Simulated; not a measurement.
# Scatterers in a linear Cu chain

Wanted: T(E), conductance and thermopower of the chain with each of a few defects.

Main program and level: unnamed code; DFT PBE, plane waves, PAW; relaxation of a chain's period, in the first sound run; inputs show where later runs differ.

## Step 1: Set-up

The cell holds 1 atom: 1 Cu. Cell: a = 7.500 Å, b = 7.500 Å, c = 2.455 Å, α = 90.0°, β = 90.0°, γ = 90.0°. Vacuum lies along a and b. The structure's axis is c.

## Step 2: The relaxed wire

Band widths follow the bond lengths, so the chain is relaxed first. The atoms and the third cell vector are free; the box across stays fixed as vacuum. Moments are seeded so that a magnetic state can form if it lies lower. A Fermi-Dirac smearing is set since the result may be a metal. The pressure printed is a third of the stress's trace over the whole box, vacuum included; only the stress along the axis is relaxed.

input.yaml reads:

```yaml
crystal:
  lattice:
    - [7.5, 0.0, 0.0]
    - [0.0, 7.5, 0.0]
    - [0.0, 0.0, 2.4552]
  atoms:
    - { symbol: Cu, position: [0.5, 0.5, 0.0], spin: 0.5 }
magnetization:
  spin_polarized: true
kpoints:
  mp_grid: { grid: [1, 1, 33] }
scf:
  occupations: { method: fermi_dirac, width: 0.05 }
hamiltonian:
  xc: pbe
relax:
  cell: { fix: [a, b, alpha, beta, gamma] }
  max_steps: 60
```

Run with:

```console
$ dft run input.yaml --threads 4 --pin off --max-ram 8192MiB --backend cpu --events-out ev --progress --plain --runs-dir out
```

Numbers of over 12 decimals in the logs are rounded to 6 here.

The log of the run:

```text
Engine: dft, x86_64-unknown-linux-gnu
Pseudopotentials: kind: paw
Pseudopotential: Cu, paw, valence charge 19, recommended cutoff 420 eV (normal), Cu.paw
Functional definition: PBE
  parameter kappa = 0.804
  parameter beta = 0.066725
  exchange = pbe_x(kappa = kappa, mu = beta*pi^2/3)
  correlation = pbe_c(beta = beta)
Crystal: 1 atoms, lattice volume = 138.105 Å³
Basis set: ecut = 420 eV, 2681 PW (Γ), exchange–correlation on 108×108×36 points (8 copies of the dense FFT grid, shifted against one another)
Bands: 14, of which v1, the nominal top of the filled ones, is band 10 counted from 1 (9 counted from 0)
Symmetry: 16 space group operations
Space group: P4/mmm (ITA 123), of the structure as read, at distance tolerance 5.2e-5 Å
Magnetic group: BNS 123.339 (UNI 999), of the structure as read, at distance tolerance 5.2e-5 Å
k-points: 17 of 33
Non-local potential: Cu, projectors of the file, l = 0: 3, l = 1: 2, l = 2: 3, l = 3: 1
PAW form: soft (Blöchl's): semilocal exchange-correlation on the pseudo side does not see the compensation charge
PAW one-centre angular grid: Cu, 590 points (default); XC on 64 Gauss nodes
Initial density: superposition of atomic densities (neutral atoms: chi_scale 0, normalization atom)
Starting moments: Σ|m| = 0.5 μB on 1 of 1 site
Initial wavefunctions: pseudopotential atomic-orbital guess
Functional: x = pbe(κ = 0.804, μ = 0.219515), c = pbe(β = 0.066725)
SCF iter   1: F=—  HF=-6623.284116 eV  |F-HF|=—  |Δ(HF+E_count)|=         —  Δρ=2.79e-2 (↑2.79e-2 ↓1.60e-2)  dr2=1.61e0  dr2_m=6.60e-2  M=0.288 μB ∫|m|=0.318 μB  β_m=0.30  ethr=3.10e-3  ⟨swp⟩=4.9  Hψ=2681  notcnv=0
preconditioner: auto → LDOS  [metal: Δε(μ)=0.035 eV  Ē_g=5.964 eV  σ=0.050 eV  W_gap=0.17  n_scr=20 (ndim 8)  ℏωp=10.5 eV  f_vac=0.741  D(μ)=2.49/eV (n_scr^D=12)]
spin=Collinear: LDOS preconditioning applied to the charge; magnetization (m = ρ↑ − ρ↓) channel mixes plain (no charge-response kernel on spin).
SCF iter   2: F=—  HF=-6623.107944 eV  |F-HF|=—  |Δ(HF+E_count)|=   1.76e-1  Δρ=1.58e-2 (↑1.58e-2 ↓7.00e-3)  dr2=1.21e-1  dr2_m=1.52e-1  M=0.153 μB ∫|m|=0.179 μB  β_m=0.30  ethr=3.10e-3  ⟨swp⟩=2.2  Hψ=1064  notcnv=0  defer=6
SCF iter   3: F=—  HF=-6623.110917 eV  |F-HF|=—  |Δ(HF+E_count)|=   2.97e-3  Δρ=1.20e-2 (↑1.20e-2 ↓5.46e-3)  dr2=6.50e-2  dr2_m=9.14e-2  M=0.143 μB ∫|m|=0.160 μB  β_m=0.30  ethr=6.35e-4  ⟨swp⟩=1.0  Hψ=470  notcnv=0  defer=6
SCF iter   4: F=—  HF=-6623.115980 eV  |F-HF|=—  |Δ(HF+E_count)|=   5.06e-3  Δρ=8.48e-3 (↑7.76e-3 ↓8.48e-3)  dr2=2.35e-3  dr2_m=8.29e-2  M=0.103 μB ∫|m|=0.112 μB  β_m=0.30  ethr=3.42e-4  ⟨swp⟩=2.0  Hψ=612  notcnv=0  defer=6
SCF iter   5: F=—  HF=-6623.129214 eV  |F-HF|=—  |Δ(HF+E_count)|=   1.32e-2  Δρ=6.92e-3 (↑6.05e-3 ↓6.92e-3)  dr2=7.07e-4  dr2_m=5.32e-2  M=0.085 μB ∫|m|=0.095 μB  β_m=0.30  ethr=1.24e-5  ⟨swp⟩=2.0  Hψ=804  notcnv=0  defer=6
SCF iter   6: F=—  HF=-6623.132485 eV  |F-HF|=—  |Δ(HF+E_count)|=   3.27e-3  Δρ=5.75e-3 (↑4.52e-3 ↓5.75e-3)  dr2=1.50e-3  dr2_m=3.33e-2  M=0.073 μB ∫|m|=0.082 μB  β_m=0.30  ethr=3.72e-6  ⟨swp⟩=2.4  Hψ=751  notcnv=0  defer=6
SCF iter   7: F=—  HF=-6623.134501 eV  |F-HF|=—  |Δ(HF+E_count)|=   2.02e-3  Δρ=4.21e-3 (↑4.21e-3 ↓2.30e-3)  dr2=3.55e-3  dr2_m=1.33e-2  M=0.084 μB ∫|m|=0.090 μB  β_m=0.30  ethr=3.72e-6  ⟨swp⟩=2.5  Hψ=872  notcnv=0  defer=6
SCF iter   8: F=—  HF=-6623.135035 eV  |F-HF|=—  |Δ(HF+E_count)|=   5.34e-4  Δρ=3.50e-3 (↑2.84e-3 ↓3.50e-3)  dr2=4.23e-4  dr2_m=1.27e-2  M=0.063 μB ∫|m|=0.071 μB  β_m=0.30  ethr=3.72e-6  ⟨swp⟩=2.0  Hψ=770  notcnv=0  defer=6
SCF iter   9: F=—  HF=-6623.135696 eV  |F-HF|=—  |Δ(HF+E_count)|=   6.61e-4  Δρ=2.70e-3 (↑2.25e-3 ↓2.70e-3)  dr2=1.95e-4  dr2_m=7.78e-3  M=0.058 μB ∫|m|=0.065 μB  β_m=0.30  ethr=2.23e-6  ⟨swp⟩=1.5  Hψ=593  notcnv=0  defer=6
Mixer restart at iter 9: flushing history
spin-set hold released at iteration 9 (site moments contracting): the magnetisation degrees of freedom join the quasi-Newton model from the next iteration; the mixer history was flushed
SCF iter  10: F=—  HF=-6623.136118 eV  |F-HF|=—  |Δ(HF+E_count)|=   4.22e-4  Δρ=2.16e-3 (↑1.82e-3 ↓2.16e-3)  dr2=1.30e-4  dr2_m=5.00e-3  M=0.053 μB ∫|m|=0.060 μB  β_m=0.53  ethr=1.03e-6  ⟨swp⟩=1.9  Hψ=649  notcnv=0  defer=6
SCF iter  11: F=—  HF=-6623.136971 eV  |F-HF|=—  |Δ(HF+E_count)|=   8.53e-4  Δρ=9.40e-4 (↑4.63e-4 ↓9.40e-4)  dr2=2.26e-4  dr2_m=6.21e-4  M=0.030 μB ∫|m|=0.034 μB  β_m=0.58  ethr=6.82e-7  ⟨swp⟩=2.1  Hψ=873  notcnv=0  defer=6
SCF iter  12: F=—  HF=-6623.137057 eV  |F-HF|=—  |Δ(HF+E_count)|=   8.64e-5  Δρ=3.59e-4 (↑3.59e-4 ↓2.49e-4)  dr2=1.13e-5  dr2_m=1.15e-4  M=0.021 μB ∫|m|=0.023 μB  β_m=0.76  ethr=6.82e-7  ⟨swp⟩=1.6  Hψ=593  notcnv=0  defer=6
SCF iter  13: F=—  HF=-6623.137137 eV  |F-HF|=—  |Δ(HF+E_count)|=   7.94e-5  Δρ=1.85e-4 (↑1.85e-4 ↓1.47e-4)  dr2=1.26e-6  dr2_m=3.48e-5  M=0.013 μB ∫|m|=0.014 μB  β_m=0.88  ethr=5.93e-8  ⟨swp⟩=2.0  Hψ=878  notcnv=0  defer=6
SCF iter  14: F=—  HF=-6623.137161 eV  |F-HF|=—  |Δ(HF+E_count)|=   2.39e-5  Δρ=1.69e-4 (↑1.69e-4 ↓8.82e-5)  dr2=5.78e-5  dr2_m=2.18e-6  M=0.004 μB ∫|m|=0.004 μB  β_m=0.88  ethr=6.64e-9  ⟨swp⟩=2.6  Hψ=990  notcnv=0  defer=6
SCF iter  15: F=—  HF=-6623.137155 eV  |F-HF|=—  |Δ(HF+E_count)|=   5.93e-6  Δρ=4.66e-5 (↑4.66e-5 ↓1.70e-5)  dr2=9.22e-7  dr2_m=1.27e-6  M=0.002 μB ∫|m|=0.002 μB  β_m=0.94  ethr=6.64e-9  ⟨swp⟩=2.0  Hψ=821  notcnv=0  defer=6
SCF iter  16: F=—  HF=-6623.137155 eV  |F-HF|=—  |Δ(HF+E_count)|=   6.28e-7  Δρ=1.03e-5 (↑1.03e-5 ↓3.99e-6)  dr2=4.07e-8  dr2_m=6.35e-8  M=0.000 μB ∫|m|=0.001 μB  β_m=0.92  ethr=5.26e-10  ⟨swp⟩=2.8  Hψ=1641  notcnv=0
SCF iter  17: F=—  HF=-6623.137155 eV  |F-HF|=—  |Δ(HF+E_count)|=   3.34e-8  Δρ=1.72e-6 (↑1.72e-6 ↓7.25e-7)  dr2=5.08e-9  dr2_m=3.93e-10  M=0.000 μB ∫|m|=0.000 μB  β_m=0.96  ethr=2.14e-10  ⟨swp⟩=3.1  Hψ=1274  notcnv=0
SCF iter  18: F=—  HF=-6623.137155 eV  |F-HF|=—  |Δ(HF+E_count)|=  3.86e-10  Δρ=3.67e-7 (↑8.37e-8 ↓3.67e-7)  dr2=1.60e-10  dr2_m=3.03e-11  M=-0.000 μB ∫|m|=0.000 μB  β_m=0.98  ethr=2.67e-11  ⟨swp⟩=2.5  Hψ=998  notcnv=0
SCF iter  19: F=-6623.137155 eV  HF=-6623.137155 eV  |F-HF|=3.64e-12  |Δ(HF+E_count)|=  7.28e-12  Δρ=1.76e-8 (↑1.55e-8 ↓1.76e-8)  dr2=7.22e-13  dr2_m=8.39e-14  M=0.000 μB ∫|m|=0.000 μB  ethr=1.00e-12  ⟨swp⟩=2.0  Hψ=916  notcnv=0
[...]
SCF iter  11: F=-6623.189093 eV  HF=-6623.189093 eV  |F-HF|=4.55e-12  |Δ(HF+E_count)|=   5.14e-8  Δρ=1.82e-6 (↑1.82e-6 ↓1.65e-6)  dr2=3.12e-10  dr2_m=3.51e-9  M=0.000 μB ∫|m|=0.000 μB  β_m=0.85  ethr=1.77e-11  ⟨swp⟩=2.1  Hψ=1753  notcnv=0
iter 12 did not close the SCF: its close was put off for a magnetic moment that had not settled (scf_convergence_deferred on its scf_iter line)
SCF iter  12: F=-6623.189093 eV  HF=-6623.189093 eV  |F-HF|=3.64e-12  |Δ(HF+E_count)|=   6.15e-9  Δρ=2.72e-7 (↑2.72e-7 ↓2.23e-7)  dr2=1.01e-11  dr2_m=7.09e-11  M=0.000 μB ∫|m|=0.000 μB  β_m=0.93  ethr=1.64e-12  ⟨swp⟩=1.5  Hψ=1631  notcnv=0
SCF iter  13: F=-6623.189093 eV  HF=-6623.189093 eV  |F-HF|=6.37e-12  |Δ(HF+E_count)|=  1.29e-10  Δρ=2.44e-8 (↑2.44e-8 ↓1.99e-8)  dr2=1.85e-13  dr2_m=5.27e-13  M=0.000 μB ∫|m|=0.000 μB  ethr=1.00e-12  ⟨swp⟩=1.6  Hψ=1436  notcnv=0
the starting moments were not kept: the SCF closed with an absolute magnetisation of 5.7e-6 μB, where they sum to 0.5 μB in size (1 site). That is at most 0.1 of that sum. Measured as dr2_m measures the in/out step, that magnetisation stands 8.7e-11 eV from none, at or under the dr2_threshold of 1.0e-7 eV: it is no larger than a step whose dr2_m would equal this threshold.
SCF 3 converged in 13 iterations: F = -6623.189093 eV  dr2 = 1.85e-13
relax step   3: F+E_penalty+E_count = -6623.18909343 eV  Δ(F+E_penalty+E_count) = -2.382e-2 eV  max|allowed force component| = 0.000e0 eV/Å  Δτ_max = 0.0000 Å  P = +0.039 GPa  Ω = 128.430 Å³  energy of the carried Pulay correction = +8.655e-4 eV  fix = [a, b, alpha, beta, gamma]  reactions: a -0.105, b -0.105 GPa  (13 SCF iters, dr2 threshold 1.00e-7 eV, accepted)
[...]
relax step   4: F+E_penalty+E_count = -6623.19009285 eV  Δ(F+E_penalty+E_count) = -9.994e-4 eV  max|allowed force component| = 0.000e0 eV/Å  Δτ_max = 0.0000 Å  P = -0.069 GPa  Ω = 129.518 Å³  energy of the carried Pulay correction = +7.664e-4 eV  fix = [a, b, alpha, beta, gamma]  reactions: a -0.105, b -0.105 GPa  (11 SCF iters, dr2 threshold 1.00e-7 eV, accepted)
Basis set: ecut = 420 eV, 2527 PW (Γ), exchange–correlation on 108×108×32 points (8 copies of the dense FFT grid, shifted against one another)
Initial wavefunctions: pseudopotential atomic-orbital guess (no wavefunctions were taken with the density)
iter 1 solved again at ethr=1.88e-7 eV; its pass at ethr=3.10e-3 eV (dr2=3.57e-5 eV) is discarded
SCF iter   1: F=—  HF=-6623.189222 eV  |F-HF|=—  |Δ(HF+E_count)|=         —  Δρ=4.41e-5 (↑4.41e-5 ↓4.41e-5)  dr2=1.60e-6  dr2_m=1.04e-12  M=0.000 μB ∫|m|=0.000 μB  β_m=0.30  ethr=1.88e-7  ⟨swp⟩=3.1  Hψ=4012  notcnv=0
preconditioner: auto → Resta (q_TF=auto, 1.981 Å⁻¹)  ε∞=3.4  [insulator: Δε(μ)=0.126 eV  Ē_g=6.977 eV  σ=0.050 eV  W_gap=0.55  n_scr=20 (ndim 8)  ℏωp=10.8 eV  f_vac=0.754  D(μ)=1.69/eV (n_scr^D=8)  ε∞_Penn≈3.4  vacuum switching on, ρ_ref=3.5e-3 e/Å³]
spin=Collinear: Resta preconditioning applied to the charge; magnetization (m = ρ↑ − ρ↓) channel mixes plain (no charge-response kernel on spin).
SCF iter   2: F=—  HF=-6623.189230 eV  |F-HF|=—  |Δ(HF+E_count)|=   7.99e-6  Δρ=5.99e-5 (↑5.99e-5 ↓5.99e-5)  dr2=9.88e-6  dr2_m=1.08e-12  M=0.000 μB ∫|m|=0.000 μB  β_m=0.30  ethr=8.41e-9  ⟨swp⟩=2.0  Hψ=758  notcnv=0
SCF iter   3: F=—  HF=-6623.189230 eV  |F-HF|=—  |Δ(HF+E_count)|=   6.48e-7  Δρ=2.41e-5 (↑2.41e-5 ↓2.41e-5)  dr2=3.98e-7  dr2_m=1.17e-12  M=0.000 μB ∫|m|=0.000 μB  β_m=0.21  ethr=8.41e-9  ⟨swp⟩=2.0  Hψ=666  notcnv=0
SCF iter   4: F=—  HF=-6623.189231 eV  |F-HF|=—  |Δ(HF+E_count)|=   5.90e-7  Δρ=1.16e-5 (↑1.16e-5 ↓1.16e-5)  dr2=9.41e-8  dr2_m=1.07e-12  M=0.000 μB ∫|m|=0.000 μB  β_m=0.68  ethr=2.10e-9  ⟨swp⟩=2.6  Hψ=764  notcnv=0
SCF iter   5: F=—  HF=-6623.189231 eV  |F-HF|=—  |Δ(HF+E_count)|=   2.32e-7  Δρ=3.54e-6 (↑3.49e-6 ↓3.54e-6)  dr2=3.52e-8  dr2_m=1.01e-12  M=0.000 μB ∫|m|=0.000 μB  β_m=0.84  ethr=4.95e-10  ⟨swp⟩=2.2  Hψ=776  notcnv=0
SCF iter   6: F=—  HF=-6623.189231 eV  |F-HF|=—  |Δ(HF+E_count)|=   4.68e-9  Δρ=3.70e-7 (↑3.70e-7 ↓3.25e-7)  dr2=3.02e-10  dr2_m=8.16e-13  M=0.000 μB ∫|m|=0.000 μB  β_m=0.86  ethr=1.85e-10  ⟨swp⟩=2.5  Hψ=672  notcnv=0
SCF iter   7: F=—  HF=-6623.189231 eV  |F-HF|=—  |Δ(HF+E_count)|=   6.45e-8  Δρ=1.11e-7 (↑1.11e-7 ↓6.62e-8)  dr2=2.12e-11  dr2_m=7.05e-13  M=0.000 μB ∫|m|=0.000 μB  β_m=0.93  ethr=1.59e-12  ⟨swp⟩=2.0  Hψ=578  notcnv=0
SCF iter   8: F=-6623.189231 eV  HF=-6623.189231 eV  |F-HF|=5.46e-12  |Δ(HF+E_count)|=  3.64e-12  Δρ=3.21e-8 (↑1.24e-8 ↓3.21e-8)  dr2=4.03e-13  dr2_m=5.76e-13  M=0.000 μB ∫|m|=0.000 μB  ethr=1.00e-12  ⟨swp⟩=4.2  Hψ=1562  notcnv=0
the starting moments were not kept: the SCF closed with an absolute magnetisation of 4.5e-6 μB, where they sum to 0.5 μB in size (1 site). That is at most 0.1 of that sum.
SCF 5 converged in 8 iterations: F = -6623.189231 eV  dr2 = 4.03e-13
relax step   5: F+E_penalty+E_count = -6623.18923095 eV  Δ(F+E_penalty+E_count) = +8.619e-4 eV  max|allowed force component| = 0.000e0 eV/Å  Δτ_max = 0.0000 Å  P = -0.068 GPa  Ω = 129.518 Å³  fix = [a, b, alpha, beta, gamma]  reactions: a -0.103, b -0.103 GPa  stress off target by 1.80e-3 GPa on what of the cell is left free  SCF on the basis re-selected at this cell (its energy is not comparable with the rows above)  (8 SCF iters)
basis re-selected at this cell: Δ(F+E_penalty+E_count) = +8.619e-4 eV, ΔP = +0.001 GPa vs the last step (what re-selecting the basis moved, of the pressure what is left beyond the Pulay correction that the steps carried, after the strain that the cell walked since its last selection, with what the two solves' SCF thresholds leave and, on support functions, any second-order correction that the steps lacked; it is no measure of the basis error at this ecutwfc). The dense FFT grid was sized anew with the basis: this SCF ran on 54×54×16 points, the steps before it on 54×54×18, so part of this shift can come from that change (see relax.cell in the input reference). [rest of the remark cut]
SCF converged after 8 iterations
Magnetization: 0.0000 μB (9.5000 up, 9.5000 down)
Absolute magnetization: 0.0000 μB (∫|ρ↑−ρ↓|, with the PAW one-centre terms)
Spin contamination: 0.0000 ħ² per cell (⟨S²⟩ above its minimum at these occupations)
Per-site moments (μB) at R_I (Å): [(4.368966265382911e-6, 0.949796)]
Free energy (F): -6623.189231 eV
Harris-Foulkes:  -6623.189231 eV  (|F-HF|=5.46e-12)
Internal energy: -6623.174090 eV  (E = F + TS)
E sigma→0 (E₀):  -6623.181661 eV
Entropy (-TS):   -0.015141 eV (-15.141 meV/atom)
Fermi energy:    -3.260736 eV
--- Per-component energies (eV) ---
  E_band       = -701.859520
  E_kinetic    = 300.085051
  E_local      = -9200.138429  (includes V_loc(G=0)·N_el)
  E_nonlocal   = 401.133049
  E_hartree    = 4189.371772
  E_xc         = -85.896942
  E_vxc        = -110.450813  (∫ρ·V_xc dr)
  E_paw        = -1673.318171  (= ΣΔE_a)
  E_vpaw       = -471.232125  (= ΣTr[D̂ρ^β])
  E_aug_tail   = 0.000271  (compensation charges beyond the density's cutoff)
  E_ewald      = -554.410692
  E_smearing   = -0.015141  (= −TS)
  E_closure    = 0.000000  (closes the sum)
  Σ components = -6623.189231   (vs F -6623.189231, Δ=0.00e0)
--- Forces (eV/Å), atoms counted from 1 ---
  atom   1  Cu     0.00000000    -0.00000000     0.00000000
  max |Σ_I F_I| component: 1.77e-28 eV/Å
--- Stress (GPa, compression-positive) ---
       -0.103188       0.000000       0.000000
        0.000000      -0.103188       0.000000
        0.000000       0.000000       0.001800
  P = ⅓ Tr σ = -0.0682 GPa (-0.682 kbar)
--- Relaxed structure (4 steps of the walk, 4 accepted, 1 SCFs on fresh bases) ---
  F+E_penalty+E_count = -6623.18923095 eV   max|allowed force component| = 0.000e0 eV/Å   (the final SCF, on the basis selected at the relaxed cell)
  cell:  # Å, volume = 129.5176 Å³
    - [7.5, 0.0, 0.0]
    - [0.0, 7.5, 0.0]
    - [0.0, 0.0, 2.302535]
  atoms:
    - { symbol: Cu, position: [0.5, 0.5, 0.0] }
```

Wall time 5.3 s (4 threads of Intel Xeon 6975P-C (Granite Rapids), shared host); peak memory 0.48 GiB.

Relaxation path:

```csv
step,energy less that of the first step (eV),largest force component (eV/Å),pressure (GPa),volume (Å³)
1,0.0000,0.0000,-0.65,138.10
2,-0.0281,0.0000,-0.50,135.16
3,-0.0519,0.0000,0.04,128.43
4,-0.0529,0.0000,-0.07,129.52
5*,-0.0521,0.0000,-0.07,129.52
```

Relaxation steps marked * repeat the geometry before them on a plane-wave basis chosen anew for their cell, so energy and pressure can jump there.

```csv
cell as run,before,after,change
c (Å),2.455,2.303,-6.2 %
```

Final coordinates:

```xyz
1
Lattice="7.5000 0.0000 0.0000 0.0000 7.5000 0.0000 0.0000 0.0000 2.3025" Properties=species:S:1:pos:R:3
Cu    3.7500    3.7500    0.0000
```

This step gave:

```yaml
energy_at_zero_smearing: -6623.1817 eV
cell_length_along_the_wire: 2.303 Å
```

The cell's length comes to 2.303 Å with no moment.

## Step 3: Bands of the perfect wire

This step: DFT PBE, plane waves, PAW; channels and complex bands of a perfect chain.

At the relaxed period the Bloch states of the perfect chain are found at each energy: those that move forward count the open channels, and those that decay describe how a disturbance dies away inside the wire itself. An energy step of 0.035 eV is under the 0.039 eV that the program asks for its thermal average at 300 K.

input.yaml reads:

```yaml
crystal:
  lattice:
    - [7.5, 0.0, 0.0]
    - [0.0, 7.5, 0.0]
    - [0.0, 0.0, 2.3025346509]
  atoms:
    - { symbol: Cu, position: [0.5, 0.5, 0.0] }
kpoints:
  mp_grid: { grid: [1, 1, 35] }
scf:
  occupations: { method: fermi_dirac, width: 0.05 }
hamiltonian:
  xc: pbe
output:
  transmission:
    e_range: [-2, 2]
    de: 0.035
    kmesh: [1, 1]
    reduced_basis: true
    leads: [[0, 0]]
```

The log of the run:

```text
[...]
Crystal: 1 atoms, lattice volume = 129.518 Å³
Basis set: ecut = 420 eV, 2527 PW (Γ)
Bands: 14, of which v1, the nominal top of the filled ones, is band 10 counted from 1 (9 counted from 0)
Symmetry: 16 space group operations
[...]
k-points: 18 of 35
[...]
SCF iter   1: F=—  HF=-6623.186842 eV  |F-HF|=—  |Δ(HF+E_count)|=         —  Δρ=1.55e-3  dr2=2.40e-3  ethr=1.77e-3  ⟨swp⟩=5.1  Hψ=1425  notcnv=0
[...]
SCF iter   7: F=-6623.190119 eV  HF=-6623.190119 eV  |F-HF|=9.93e-10  |Δ(HF+E_count)|=   2.21e-9  Δρ=1.12e-6  dr2=8.87e-10  ethr=1.97e-10  ⟨swp⟩=1.3  Hψ=705  notcnv=0
SCF 1 converged in 7 iterations: F = -6623.190119 eV  dr2 = 8.87e-10
[...]
transmission: 3 of 18 steps passed
transmission: 6 of 18 steps passed
[...]
transmission: 18 of 18 steps passed
SCF converged after 7 iterations
Free energy (F): -6623.190119 eV
[...]
Internal energy: -6623.175420 eV  (E = F + TS)
E sigma→0 (E₀):  -6623.182770 eV
Entropy (-TS):   -0.014699 eV (-14.699 meV/atom)
Fermi energy:    -3.291441 eV
[...]
--- Band table (eV; the first three rows and the last of 18) ---
  k-point 0: bands = [... 6 lower, -4.1406, -4.1380, -3.3676, -3.3676, -0.1534, -0.1534, 1.4471, 2.7642]
  k-point 1: bands = [... 6 lower, -4.1376, -4.1350, -3.3883, -3.3883, -0.1185, -0.1185, 1.4693, 2.7867]
  k-point 2: bands = [... 6 lower, -4.1287, -4.1262, -3.4480, -3.4480, -0.0160, -0.0160, 1.5356, 2.8542]
  k-point 17: bands = [... 6 lower, -3.7706, -3.7702, -3.4311, 0.7485, 3.6522, 6.5778, 6.5778, 8.0113]
--- Transmission ---
  basis      : 497 plane waves across, 3 finite elements along
  points     : 1, standing for a mesh of 1 x 1
  filling    : by the input's occupations and mesh, since the crystals that have channels conduct as metals do. If one of these is a semiconductor, that mesh has misplaced its level
  energies   : 115 from -2.000000 to 1.990000 eV about the Fermi level, 0.035000 eV apart; the leads are filled to 0.000000 eV, and channels, transmission and decay are at -0.005000 eV
  crystal 0  : Cu1, at the sites [0, 0], period 2.3025 Å: whole cells are its period
    offset         : up to 0.0000 Å between an atom of the period and one for which it stands
    filled         : 40.0 meV over the level at which it is neutral
    channels       : 1.000000e0 a spin
    conductance    : 1.5220e14 S/m² at 300 K; may be off by some 0.0 % by where its bands' edges are placed, 28.5 % from the distance to neutral
```

Run time: 4 s. Hardware: 4 threads; peak memory 0.5 GiB.

Numbers from this step:

```
energy at zero smearing                                  : -6623.1828 eV
channels at the energy nearest the Fermi level, one spin : 1
conductance of the lead as this run defines it           : 1.105 G₀
band gap                                                 : 0 eV
```

Open channels of the lead, one spin against energy, zero at the Fermi level:

```csv
energy (eV),"open channels of the lead, one spin"
-2.000,1
-1.895,1
-1.790,1
-1.685,3
-1.615,3
-1.510,3
-1.405,3
-1.300,3
-1.195,3
-1.090,3
-0.985,4
-0.915,4
-0.810,6
-0.705,6
-0.600,6
-0.495,6
-0.390,4
-0.285,4
-0.215,4
-0.110,3
-0.005,1
0.100,1
0.205,1
0.310,1
0.415,1
0.485,1
0.590,1
0.695,1
0.800,1
0.905,1
1.010,1
1.115,1
1.185,1
1.290,1
1.395,1
1.500,1
1.605,1
1.710,1
1.815,1
1.885,1
```

The slowest values at each energy, most degenerate partners merged, listed up to 1.5 1/Å. Im kz of the slowest decaying states against energy, zero at the Fermi level:

```csv
energy (eV),decay 1 (Å⁻¹),decay 2 (Å⁻¹),decay 3 (Å⁻¹),decay 4 (Å⁻¹)
-2.0000,0.424,0.699,1.14,1.15
-1.7550,0.177,0.609,1.05,1.06
-1.5100,0.496,0.944,0.952,1.32
-1.2650,0.340,0.793,0.801,1.30
-0.9850,0.494,0.501,1.27,1.28
-0.7400,1.24,1.26,1.40,-
-0.4950,1.21,1.24,1.37,-
-0.2500,0.631,0.631,1.18,1.22
-0.0050,0.141,0.244,0.850,0.850
0.2400,0.279,0.411,0.994,0.994
0.4850,0.349,0.522,1.09,1.10
0.7650,0.395,0.618,1.05,1.15
1.0100,0.417,0.686,1.02,1.13
1.2550,0.426,0.744,0.986,1.12
1.5000,0.424,0.794,0.950,1.10
1.7450,0.413,0.837,0.913,1.09
```

By hand: the program gives 1.5220 × 10^14 S/m² over the cell's cross-section of 56.25 Å² = 5.625 × 10^-19 m², so one cell conducts 8.561 × 10^-5 S. Divided by G0 = 2e²/h = 7.748 × 10^-5 S this is 1.10 G0, a resistance of 11.7 kΩ.

At the computed energy nearest the Fermi level there are 1 channel a spin, and the thermal average gives 1.10 G₀.

[end of part 1 of 4]

[Logs are printed without paths, hosts, clocks, repeated set-up lines and the standing remarks that a program may print on its own settings, such as how far it seeks lower states.]

[Hosts, paths, dates, database ids (printed as entryN), source tags and the programs' standing remarks are cut or masked in the printed files.]
